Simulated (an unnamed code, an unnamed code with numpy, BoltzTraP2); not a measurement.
# NaLaTe2 (invented, CuAu-ordered zincblende type): band edges, effective masses and transport, part 2 of 3

Aim: where do the bands of NaLaTe2 (invented, CuAu-ordered zincblende type) have their extrema, how heavy are electrons and holes, and what Seebeck coefficient follows?

unnamed code; DFT PBEsol, scalar-relativistic, plane waves, PAW.

So far, gap on the ground-state mesh (eV): step 2 (a first look on a coarse mesh) 1.76; step 3 (relaxing cell and atoms) 2.13; step 4 (relaxing cell and atoms, k-mesh 6×6×4, smearing width 0.02 eV) 2.13. The relaxed cell has a = 5.008, c = 7.169 Å (conventional setting).

### Step 6. Band mesh and path

Transport needs the bands over the whole zone. They are solved at fixed density on 12×12×8 points, with empty bands.

input.yaml reads:

```yaml
crystal:
  lattice:
    - [5.00846144, 0.0, 0.0]
    - [0.0, 5.00846144, 0.0]
    - [0.0, 0.0, 7.1685807815]
  atoms:
    - { symbol: Na, position: [0.0, 0.0, 0.0] }
    - { symbol: La, position: [0.5, 0.5, 0.5] }
    - { symbol: Te, position: [0.0, 0.5, 0.2540236538] }
    - { symbol: Te, position: [0.5, 0.0, 0.7459763462] }
kpoints:
  mp_grid: { grid: [6, 6, 4] }
  band_path:
    path:
      - [[0.0, 0.0, 0.0], [0.0, 0.5, 0.0], [0.5, 0.5, 0.0], [0.0, 0.0, 0.0], [0.0, 0.0, 0.5], [0.0, 0.5, 0.5], [0.5, 0.5, 0.5], [0.0, 0.0, 0.5]]
      - [[0.0, 0.5, 0.0], [0.0, 0.5, 0.5]]
      - [[0.5, 0.5, 0.0], [0.5, 0.5, 0.5]]
    npoints: 8
hamiltonian:
  xc: pbesol
scf:
  occupations: { method: gaussian, width: 0.01 }
  n_extra_bands: 10
output:
  eigenvalues: true
  boltztrap: { nscf_kmesh: [12, 12, 8] }
checkpoint:
  read: start.run
  write: ck
  compress: false
  write_wavefunctions: false
  write_every: 100000
```

Run with:

```sh
$ dft run input.yaml --threads 2 --pin off --max-ram 5120MiB --backend cpu --events-out ev --progress --plain --runs-dir out
```

Numbers of over 12 decimals in the logs are rounded to 6 here.

Output:

```text
Warning: checkpoint.read: basis.xc_grid differs: saved 2, current 1 (points along each axis for each point of the dense box; where the key is left out runs that use forces, runs that use the stress, dielectric runs by a finite field, finite-displacement phonons, runs of phonons.displacement_patterns under a GGA or a meta-GGA, phonons by method: dfpt, dielectric runs by the response, runs on support functions, runs on [...]
[...]
Crystal: 4 atoms, lattice volume = 179.822 Å³
Basis set: ecut = 420 eV, 3547 PW (Γ)
Bands: 36, of which v1, the nominal top of the filled ones, is band 26 counted from 1 (25 counted from 0)
Symmetry: 8 space group operations
[...]
k-points: 30 of 144 (time reversal used)
[...]
SCF iter   3: F=-21444.334169 eV  HF=-21444.334169 eV  |F-HF|=3.13e-10  |Δ(HF+E_count)|=   1.07e-9  Δρ=9.45e-7  dr2=8.74e-10  ethr=4.73e-12  ⟨swp⟩=1.0  Hψ=2732  notcnv=0
SCF 1 converged in 3 iterations: F = -21444.334169 eV  dr2 = 8.74e-10
[...]
NSCF: frozen V_eff on 75 k-points
[...]
SCF converged after 3 iterations
Free energy (F): -21444.334169 eV
[...]
Internal energy: -21444.334169 eV  (E = F + TS)
E sigma→0 (E₀):  -21444.334169 eV
Fermi energy:    4.593350 eV
[...]
--- Band table (eV; the first three rows and the last of 30) ---
  k-point 0: bands = [... 22 lower, 2.5835, 2.7088, 3.3692, 3.3692, 5.6584, 6.0588, 6.1361, 6.1847, ... 6 higher]
  k-point 1: bands = [... 22 lower, 2.5253, 2.5541, 3.4527, 3.4527, 5.8094, 6.0656, 6.1354, 6.1812, ... 6 higher]
  k-point 2: bands = [... 22 lower, 2.4757, 2.4757, 3.5283, 3.5283, 5.9284, 6.0867, 6.1346, 6.1774, ... 6 higher]
  k-point 29: bands = [... 22 lower, 2.5161, 2.7414, 3.1138, 3.1138, 6.0129, 6.0129, 6.0900, 6.1074, ... 6 higher]
```

Wall time 14 s (2 threads of AMD EPYC 9R45, shared host); peak memory 0.76 GiB.

This step gave:

```yaml
free_energy: -21444.3342 eV
```

Electronic bands along the path, in eV, zero at the Fermi level of the run; v1 is the highest filled band, c1 the lowest empty one:

```tsv
point	v4	v3	v2	v1	c1	c2	c3	c4
Γ	-2.01	-1.89	-1.22	-1.22	1.06	1.47	1.54	1.59
halfway	-1.96	-1.90	-1.67	-1.30	1.32	1.49	1.53	1.55
X	-2.09	-1.90	-1.52	-1.37	1.39	1.48	1.51	1.52
halfway	-1.90	-1.64	-1.58	-1.40	1.38	1.38	1.54	1.54
M	-1.53	-1.49	-1.49	-1.47	1.28	1.28	1.52	1.56
halfway	-2.09	-1.85	-1.65	-1.39	1.34	1.48	1.54	1.55
Γ	-2.01	-1.89	-1.22	-1.22	1.06	1.47	1.54	1.59
halfway	-2.07	-2.04	-1.14	-1.14	1.22	1.47	1.54	1.59
Z	-2.12	-2.12	-1.06	-1.06	1.33	1.49	1.54	1.58
halfway	-2.03	-1.84	-1.47	-1.20	1.42	1.51	1.52	1.53
R	-1.92	-1.89	-1.40	-1.36	1.46	1.49	1.51	1.52
halfway	-1.94	-1.86	-1.73	-1.41	1.46	1.49	1.49	1.52
A	-2.08	-1.85	-1.48	-1.48	1.42	1.42	1.50	1.51
halfway	-2.03	-1.87	-1.65	-1.43	1.46	1.51	1.52	1.53
Z	-2.12	-2.12	-1.06	-1.06	1.33	1.49	1.54	1.58
jump to X	-2.09	-1.90	-1.52	-1.37	1.39	1.48	1.51	1.52
halfway	-1.97	-1.91	-1.46	-1.36	1.44	1.47	1.51	1.53
R	-1.92	-1.89	-1.40	-1.36	1.46	1.49	1.51	1.52
jump to M	-1.53	-1.49	-1.49	-1.47	1.28	1.28	1.52	1.56
halfway	-1.77	-1.63	-1.48	-1.48	1.33	1.33	1.51	1.57
A	-2.08	-1.85	-1.48	-1.48	1.42	1.42	1.50	1.51
```

On this path the gap is indirect, 2.13 eV, with the valence top at Z and the conduction bottom at Γ. The least direct gap is 2.29 eV.

### Step 7. Locating the extrema

An extremum need not lie on a mesh point. Small steps around each candidate give slope and curvature, and a Newton step moves towards the true extremum.

input.yaml, the sections that differ from step 6:

```yaml
kpoints:
  mp_grid: { grid: [6, 6, 4] }
output:
  eigenvalues: true
  eigenstates:
    kpoints:
      - [0.416666667, 0.416666667, 0.0]
      - [0.458333333, 0.416666667, 0.0]
      - [0.416666667, 0.458333333, 0.0]
      - [0.416666667, 0.416666667, 0.05963725]
      - [0.446129449, 0.446129449, 0.0]
      - [0.446129449, 0.387203884, 0.0]
      - [0.446129449, 0.416666667, 0.042169904]
      - [0.446129449, 0.416666667, -0.042169904]
      [... 30 more points cut here ...]
# crystal, hamiltonian, scf, checkpoint: as in step 6
```

Output:

```text
[...]
Crystal: 4 atoms, lattice volume = 179.822 Å³
Basis set: ecut = 420 eV, 3547 PW (Γ)
Bands: 36, of which v1, the nominal top of the filled ones, is band 26 counted from 1 (25 counted from 0)
Symmetry: 8 space group operations
[...]
k-points: 30 of 144 (time reversal used)
[...]
SCF iter   3: F=-21444.334169 eV  HF=-21444.334169 eV  |F-HF|=3.13e-10  |Δ(HF+E_count)|=   1.07e-9  Δρ=9.45e-7  dr2=8.74e-10  ethr=4.73e-12  ⟨swp⟩=1.0  Hψ=2732  notcnv=0
SCF 1 converged in 3 iterations: F = -21444.334169 eV  dr2 = 8.74e-10
[...]
SCF converged after 3 iterations
Free energy (F): -21444.334169 eV
[...]
Internal energy: -21444.334169 eV  (E = F + TS)
E sigma→0 (E₀):  -21444.334169 eV
Fermi energy:    4.593350 eV
[...]
--- Band table (eV; the first three rows and the last of 30) ---
  k-point 0: bands = [... 22 lower, 2.5835, 2.7088, 3.3692, 3.3692, 5.6584, 6.0588, 6.1361, 6.1847, ... 6 higher]
  k-point 1: bands = [... 22 lower, 2.5253, 2.5541, 3.4527, 3.4527, 5.8094, 6.0656, 6.1354, 6.1812, ... 6 higher]
  k-point 2: bands = [... 22 lower, 2.4757, 2.4757, 3.5283, 3.5283, 5.9284, 6.0867, 6.1346, 6.1774, ... 6 higher]
  k-point 29: bands = [... 22 lower, 2.5161, 2.7414, 3.1138, 3.1138, 6.0129, 6.0129, 6.0900, 6.1074, ... 6 higher]
```

Wall time 4.9 s (2 threads); peak memory 0.53 GiB.

### Step 8. Locating the extrema

input.yaml, the sections that differ from step 7:

```yaml
output:
  eigenvalues: true
  eigenstates:
    kpoints:
      - [0.375250194, 0.375250194, 0.0]
      - [0.389139083, 0.375250194, 0.0]
      - [0.375250194, 0.389139083, 0.0]
      - [0.375250194, 0.375250194, 0.019879083]
      - [0.385071122, 0.385071122, 0.0]
      - [0.385071122, 0.365429267, 0.0]
      - [0.385071122, 0.375250194, 0.014056635]
      - [0.385071122, 0.375250194, -0.014056635]
      [... 30 more points cut here ...]
# crystal, kpoints, hamiltonian, scf, checkpoint: as in step 7
```

Output:

```text
[...]
Crystal: 4 atoms, lattice volume = 179.822 Å³
Basis set: ecut = 420 eV, 3547 PW (Γ)
Bands: 36, of which v1, the nominal top of the filled ones, is band 26 counted from 1 (25 counted from 0)
Symmetry: 8 space group operations
[...]
k-points: 30 of 144 (time reversal used)
[...]
--- Band table (eV; the first three rows and the last of 30) ---
  k-point 0: bands = [... 22 lower, 2.5835, 2.7088, 3.3692, 3.3692, 5.6584, 6.0588, 6.1361, 6.1847, ... 6 higher]
  k-point 1: bands = [... 22 lower, 2.5253, 2.5541, 3.4527, 3.4527, 5.8094, 6.0656, 6.1354, 6.1812, ... 6 higher]
  k-point 2: bands = [... 22 lower, 2.4757, 2.4757, 3.5283, 3.5283, 5.9284, 6.0867, 6.1346, 6.1774, ... 6 higher]
  k-point 29: bands = [... 22 lower, 2.5161, 2.7414, 3.1138, 3.1138, 6.0129, 6.0129, 6.0900, 6.1074, ... 6 higher]
[key lines of the parts left out:]
SCF converged after 3 iterations
Free energy (F): -21444.334169 eV
Fermi energy:    4.593350 eV
```

Wall time 4.8 s (2 threads); peak memory 0.53 GiB; 9.3 s of CPU time.

### Step 9. Curvature at the band edges

Central differences along 13 directions give the curvature at each extremum. Two step lengths are used, which the caption names.

input.yaml, the sections that differ from step 8:

```yaml
output:
  eigenvalues: true
  eigenstates:
    kpoints:
      - [0.0, 0.0, 0.0]
      - [0.006376971, 0.0, 0.0]
      - [0.0, 0.006376971, 0.0]
      - [0.0, 0.0, 0.009127321]
      - [0.0045092, 0.0045092, 0.0]
      - [0.0045092, -0.0045092, 0.0]
      - [0.0045092, 0.0, 0.00645399]
      - [0.0045092, 0.0, -0.00645399]
      [... 204 more points cut here ...]
# crystal, kpoints, hamiltonian, scf, checkpoint: as in step 8
```

Output:

```text
[...]
Crystal: 4 atoms, lattice volume = 179.822 Å³
Basis set: ecut = 420 eV, 3547 PW (Γ)
Bands: 36, of which v1, the nominal top of the filled ones, is band 26 counted from 1 (25 counted from 0)
Symmetry: 8 space group operations
[...]
k-points: 30 of 144 (time reversal used)
[...]
SCF iter   3: F=-21444.334169 eV  HF=-21444.334169 eV  |F-HF|=3.13e-10  |Δ(HF+E_count)|=   1.07e-9  Δρ=9.45e-7  dr2=8.74e-10  ethr=4.73e-12  ⟨swp⟩=1.0  Hψ=2732  notcnv=0
SCF 1 converged in 3 iterations: F = -21444.334169 eV  dr2 = 8.74e-10
[...]
SCF converged after 3 iterations
Free energy (F): -21444.334169 eV
[...]
Internal energy: -21444.334169 eV  (E = F + TS)
E sigma→0 (E₀):  -21444.334169 eV
Fermi energy:    4.593350 eV
[...]
--- Band table (eV; the first three rows and the last of 30) ---
  k-point 0: bands = [... 22 lower, 2.5835, 2.7088, 3.3692, 3.3692, 5.6584, 6.0588, 6.1361, 6.1847, ... 6 higher]
  k-point 1: bands = [... 22 lower, 2.5253, 2.5541, 3.4527, 3.4527, 5.8094, 6.0656, 6.1354, 6.1812, ... 6 higher]
  k-point 2: bands = [... 22 lower, 2.4757, 2.4757, 3.5283, 3.5283, 5.9284, 6.0867, 6.1346, 6.1774, ... 6 higher]
  k-point 29: bands = [... 22 lower, 2.5161, 2.7414, 3.1138, 3.1138, 6.0129, 6.0129, 6.0900, 6.1074, ... 6 higher]
```

Wall time 16 s (2 threads); peak memory 0.93 GiB.

Numbers from this step:

```
gap                             : 2.130 eV
least direct gap at the extrema : 2.289 eV
```

Principal masses from central differences at 0.008 and 0.03 1/Å; none where several bands meet, where no mass tensor could be fitted or where the gap at the point is too small for a parabola. Band extrema:

```tsv
band	point	k1	k2	k3	valleys in the zone	degeneracy	E - E_VBM (eV)	direct gap there (eV)	m1 (m_e)	m2 (m_e)	m3 (m_e)	DOS mass of one valley (m_e)	conductivity mass (m_e)	non-parabolicity (1/eV)
conduction	Γ	0	0	0	1	1	2.13	2.289	0.635	0.635	0.887	0.71	0.701	-
conduction	Γ-M 0.77	0.384	0.384	0	4	1	2.307	2.624	0.922	1.55	1.88	1.39	1.32	-
valence	Z	0	0	-0.5	1	2	0	2.4	-	-	-	-	-	-
valence	Γ-M 0.68	0.3396	0.3396	0	4	1	-0.3077	2.63	1.98	2.64	3.08	2.52	2.48	-
```

Cartesian directions of the cell. Directional masses, by row:

```tsv
band	point	branch from the edge	offset from the edge (eV)	m along 100 (m_e)	m along 010 (m_e)	m along 001 (m_e)	m along 110 (m_e)	m along 101 (m_e)	m along 011 (m_e)	m along 111 (m_e)
conduction	Γ	1	0	0.636	0.636	0.889	0.634	0.74	0.74	0.701
conduction	Γ-M 0.77	1	0	1.16	1.16	1.88	1.54	1.43	1.43	1.64
conduction	Γ-M 0.77	2	0.1113	8.38	8.38	5.28	5.56	6.44	6.44	5.46
valence	Z	1	0	2.24	2.24	2.05	1.38	2.14	2.14	1.55
valence	Z	2	0	0.565	0.565	2.05	0.672	0.885	0.885	0.864
valence	Γ-M 0.68	1	0	2.83	2.83	1.97	2.65	2.33	2.33	2.38
```

Band alignment, in eV, zero at the valence-band maximum:

```tsv
	energy (eV)
conduction Γ	2.13
conduction Γ-M 0.77	2.31
conduction Γ-M 0.77	2.42
valence Z	0.00
valence Z	0.00
valence Γ-M 0.68	-0.31
```

The refined gap is 2.130 eV, within a few meV of the value on the ground-state mesh. Spin–orbit coupling is left out, and with these heavy atoms it can move the edges and change the masses.

### Step 10. Transport from the interpolated bands

The bands are interpolated by star functions and summed on a fine mesh. With rigid bands and one relaxation time τ, the Seebeck coefficient is free of τ and the conductivities scale with it.

This step: DFT PBEsol, scalar-relativistic, plane waves, PAW (unnamed code with numpy post-processing).

This step gave:

| Quantity | Value |
| --- | --- |
| hole density-of-states mass at 300 K | 2.46 m_e, all valleys |
| electron density-of-states mass at 300 K | 0.804 m_e, all valleys; rough where light |
| gap used | 2.130 eV |

Rigid bands, constant relaxation time; rows that the mesh does not resolve are left out; y agrees with x. Transport, by row, the first 40 of 48 rows:

```tsv
T (K)	doping (cm^-3, + holes)	mu - E_VBM (eV)	S x (uV/K)	S z (uV/K)	sigma/tau x (1/(Ω m s))	sigma/tau z (1/(Ω m s))	kappa_e/tau x (W/(m K s))	kappa_e/tau z (W/(m K s))	S² sigma/tau x (W/(m K² s))	S² sigma/tau z (W/(m K² s))	R_H, B along z (cm³/C)	Lorenz number (1e-8 V²/K²)	conductivity mass (m_e)	minority/majority carriers	mean S with tau ~ 1/DOS (uV/K)
300	-1.00e21	2.333	-71.4	-89.2	1.18e19	1.06e19	7.39e13	7.23e13	5.99e10	8.40e10	-0.00698	2.15	2.48	6.20e-41	57.3
300	-3.00e20	2.268	-86.9	-98.4	5.68e18	4.61e18	4.38e13	3.89e13	4.29e10	4.46e10	-0.0231	2.64	1.59	2.50e-39	15.4
300	-1.00e20	2.208	-114.6	-121.6	2.63e18	2.03e18	1.81e13	1.50e13	3.45e10	3.00e10	-0.0668	2.35	1.16	7.90e-38	-43.3
300	-3.00e19	2.155	-185.1	-190.6	9.32e17	7.01e17	5.66e12	4.53e12	3.19e10	2.54e10	-0.218	2.06	0.989	2.00e-36	-119.9
300	-1.00e19	2.119	-268.4	-273.4	3.28e17	2.44e17	1.89e12	1.50e12	2.36e10	1.83e10	-0.653	1.95	0.938	2.40e-35	-203
300	-3.00e18	2.085	-367.8	-372.6	1.00e17	7.46e16	5.66e11	4.48e11	1.36e10	1.04e10	-2.17	1.91	0.921	3.00e-34	-302.1
300	-1.00e18	2.056	-461.2	-466	3.37e16	2.50e16	1.89e11	1.49e11	7.16e9	5.43e9	-6.52	1.9	0.915	2.80e-33	-395.3
300	-1.00e17	1.996	-659.1	-663.8	3.38e15	2.50e15	1.89e10	1.49e10	1.47e9	1.10e9	-65.2	1.9	0.913	2.90e-31	-593.1
300	1.00e17	0.1777	808.8	791.2	2.22e15	1.09e15	1.27e10	4.89e9	1.46e9	6.84e8	73.5	1.82	1.53	2.90e-31	748.1
300	1.00e18	0.1181	610.4	592.8	2.22e16	1.09e16	1.27e11	4.89e10	8.29e9	3.84e9	7.35	1.82	1.53	2.90e-33	549.8
300	3.00e18	0.0895	516	498.3	6.67e16	3.28e16	3.81e11	1.47e11	1.78e10	8.13e9	2.45	1.82	1.53	3.20e-34	455.3
300	1.00e19	0.0578	412.9	395.1	2.22e17	1.09e17	1.27e12	4.89e11	3.79e10	1.70e10	0.735	1.83	1.53	2.80e-35	352.3
300	3.00e19	0.0276	320.1	301.9	6.64e17	3.23e17	3.84e12	1.46e12	6.81e10	2.95e10	0.244	1.84	1.54	2.90e-36	259.9
300	1.00e20	-0.0096	222.9	203.3	2.19e18	1.04e18	1.30e13	4.81e12	1.09e11	4.30e10	0.0731	1.89	1.56	2.00e-37	163.4
300	3.00e20	-0.0536	145.4	120.6	6.33e18	2.82e18	3.96e13	1.35e13	1.34e11	4.10e10	0.0244	2	1.64	1.20e-38	86.6
300	1.00e21	-0.1257	83.9	41	1.89e19	6.47e18	1.23e14	3.30e13	1.33e11	1.09e10	0.00771	2.1	1.91	2.30e-40	27
600	-1.00e21	2.278	-117.6	-138.5	7.67e18	7.13e18	7.12e13	6.68e13	1.06e11	1.37e11	-0.0118	1.55	3.76	2.40e-20	9.9
600	-3.00e20	2.2	-174.7	-195.1	3.43e18	2.95e18	3.63e13	3.42e13	1.05e11	1.12e11	-0.0364	1.82	2.58	3.60e-19	-67.5
600	-1.00e20	2.135	-241.7	-260.7	1.41e18	1.17e18	1.53e13	1.44e13	8.25e10	7.95e10	-0.103	1.88	2.12	3.80e-18	-149.3
600	-3.00e19	2.068	-331.9	-350.1	4.68e17	3.82e17	5.09e12	4.76e12	5.16e10	4.68e10	-0.334	1.89	1.92	4.60e-17	-247.2
600	-1.00e19	2.01	-422.1	-440	1.61e17	1.31e17	1.75e12	1.63e12	2.87e10	2.53e10	-0.994	1.89	1.86	4.30e-16	-324.5
600	-3.00e18	1.947	-524.2	-542	4.90e16	3.96e16	5.30e11	4.95e11	1.35e10	1.16e10	-3.3	1.88	1.84	4.80e-15	-425.8
600	-1.00e18	1.89	-618.4	-636.2	1.64e16	1.32e16	1.77e11	1.66e11	6.27e9	5.36e9	-9.89	1.88	1.84	4.40e-14	-520.1
600	-1.00e17	1.771	-816.6	-834.4	1.64e15	1.33e15	1.78e10	1.66e10	1.09e9	9.23e8	-98.8	1.88	1.83	4.40e-12	-718.4
600	1.00e17	0.4184	909.5	868.7	1.87e15	7.24e14	1.82e10	4.79e9	1.55e9	5.46e8	81	1.54	1.89	4.40e-12	835.9
600	1.00e18	0.2993	711.1	670.3	1.87e16	7.24e15	1.82e11	4.79e10	9.46e9	3.25e9	8.1	1.54	1.89	4.40e-14	637.5
600	3.00e18	0.2424	616.5	575.7	5.61e16	2.17e16	5.45e11	1.44e11	2.13e10	7.19e9	2.7	1.54	1.89	4.90e-15	542.9
600	1.00e19	0.1798	513	472.1	1.87e17	7.21e16	1.82e12	4.78e11	4.92e10	1.61e10	0.811	1.54	1.9	4.30e-16	439.4
600	3.00e19	0.1221	419	377.8	5.58e17	2.14e17	5.43e12	1.43e12	9.80e10	3.06e10	0.271	1.54	1.91	4.70e-17	345.4
600	1.00e20	0.0566	317.5	275.4	1.84e18	6.91e17	1.79e13	4.70e12	1.85e11	5.24e10	0.0817	1.55	1.93	4.00e-18	244
600	3.00e20	-0.0087	228.9	184.5	5.34e18	1.89e18	5.23e13	1.36e13	2.80e11	6.45e10	0.0278	1.57	2.02	3.80e-19	155.7
600	1.00e21	-0.0958	141.2	92.8	1.60e19	4.67e18	1.56e14	4.06e13	3.18e11	4.02e10	0.009	1.61	2.31	2.10e-20	70.4
900	-1.00e21	2.198	-176.7	-188	4.49e18	4.20e18	5.48e13	3.82e13	1.40e11	1.49e11	-0.0203	1.25	6.42	3.60e-13	-64.2
900	-3.00e20	2.098	-259.7	-273.5	1.70e18	1.53e18	2.10e13	1.58e13	1.14e11	1.14e11	-0.0646	1.3	5.16	4.40e-12	-156.5
900	-1.00e20	2.01	-345.5	-360	6.18e17	5.48e17	7.70e12	5.93e12	7.38e10	7.11e10	-0.19	1.33	4.74	4.10e-11	-246.6
900	-3.00e19	1.916	-445.7	-460.4	1.92e17	1.70e17	2.40e12	1.86e12	3.82e10	3.59e10	-0.627	1.34	4.58	4.60e-10	-348.6
900	-1.00e19	1.83	-539.2	-554	6.48e16	5.70e16	8.10e11	6.30e11	1.88e10	1.75e10	-1.88	1.34	4.53	4.10e-9	-442.7
900	-3.00e18	1.737	-642.6	-657.4	1.95e16	1.72e16	2.44e11	1.90e11	8.06e9	7.42e9	-6.25	1.34	4.51	4.60e-8	-536.5
900	-1.00e18	1.652	-737.2	-752	6.51e15	5.72e15	8.14e10	6.34e10	3.54e9	3.24e9	-18.7	1.34	4.51	4.10e-7	-630.3
900	-1.00e17	1.473	-935.3	-950.2	6.52e14	5.73e14	8.56e9	6.47e9	5.70e8	5.17e8	-187	1.4	4.51	4.10e-5	-828.6
```

Mean of the diagonal. The Seebeck coefficient by p-type doping:

```tsv
p-type doping (cm^-3)	300 K (μV/K)	600 K (μV/K)	900 K (μV/K)
1.0e17	803	896	951
1.0e18	605	698	753
3.0e18	510	603	658
1.0e19	407	499	555
3.0e19	314	405	460
1.0e20	216	304	358
3.0e20	137	214	266
1.0e21	69.6	125	171
```

The density of states has structure finer than the step of the table below, so its rows give means over 0.2 eV, whole bins alone (the curve runs from -1.5 to 3.62 eV). Peaks (eV: height): -1.46: 16.2, -0.32: 18.4, 2.60: 119, 2.70: 85.8.

Table of density of states by energy, zero at the valence-band maximum; means over each step:

```tsv
energy (eV)	density of states (states/eV/cell)
-1.4	11.7
-1.2	4.20
-1.0	8.11
-0.8	9.74
-0.6	8.33
-0.4	9.27
-0.2	4.40
0.0	0.525
0.2	0
0.4	0
0.6	0
0.8	0
1.0	0
1.2	0
1.4	0
1.6	0
1.8	0
2.0	0
2.2	0.298
2.4	9.26
2.6	53.3
2.8	14.8
3.0	2.84
3.2	0
```

Settings: bands on 12×12×8 points, 923 star functions (5 a point), sums on 70×70×50; no shift of the gap.

The thermal density-of-states mass of electrons, 0.80 mₑ, differs from 0.71 mₑ from the curvature and the valley count: higher valleys or non-parabolic bands add states within kT.

(Part 2 of 3 ends here.)

[Launcher and loader lines and one remark on files are left out of these logs.]

[Logs are printed without paths, hosts, clocks, repeated set-up lines and the standing remarks that a program may print on its own settings, such as how far it seeks lower states.]

[Hosts, paths, dates, database ids (printed as entryN), source tags and the programs' standing remarks are cut or masked in the printed files.]
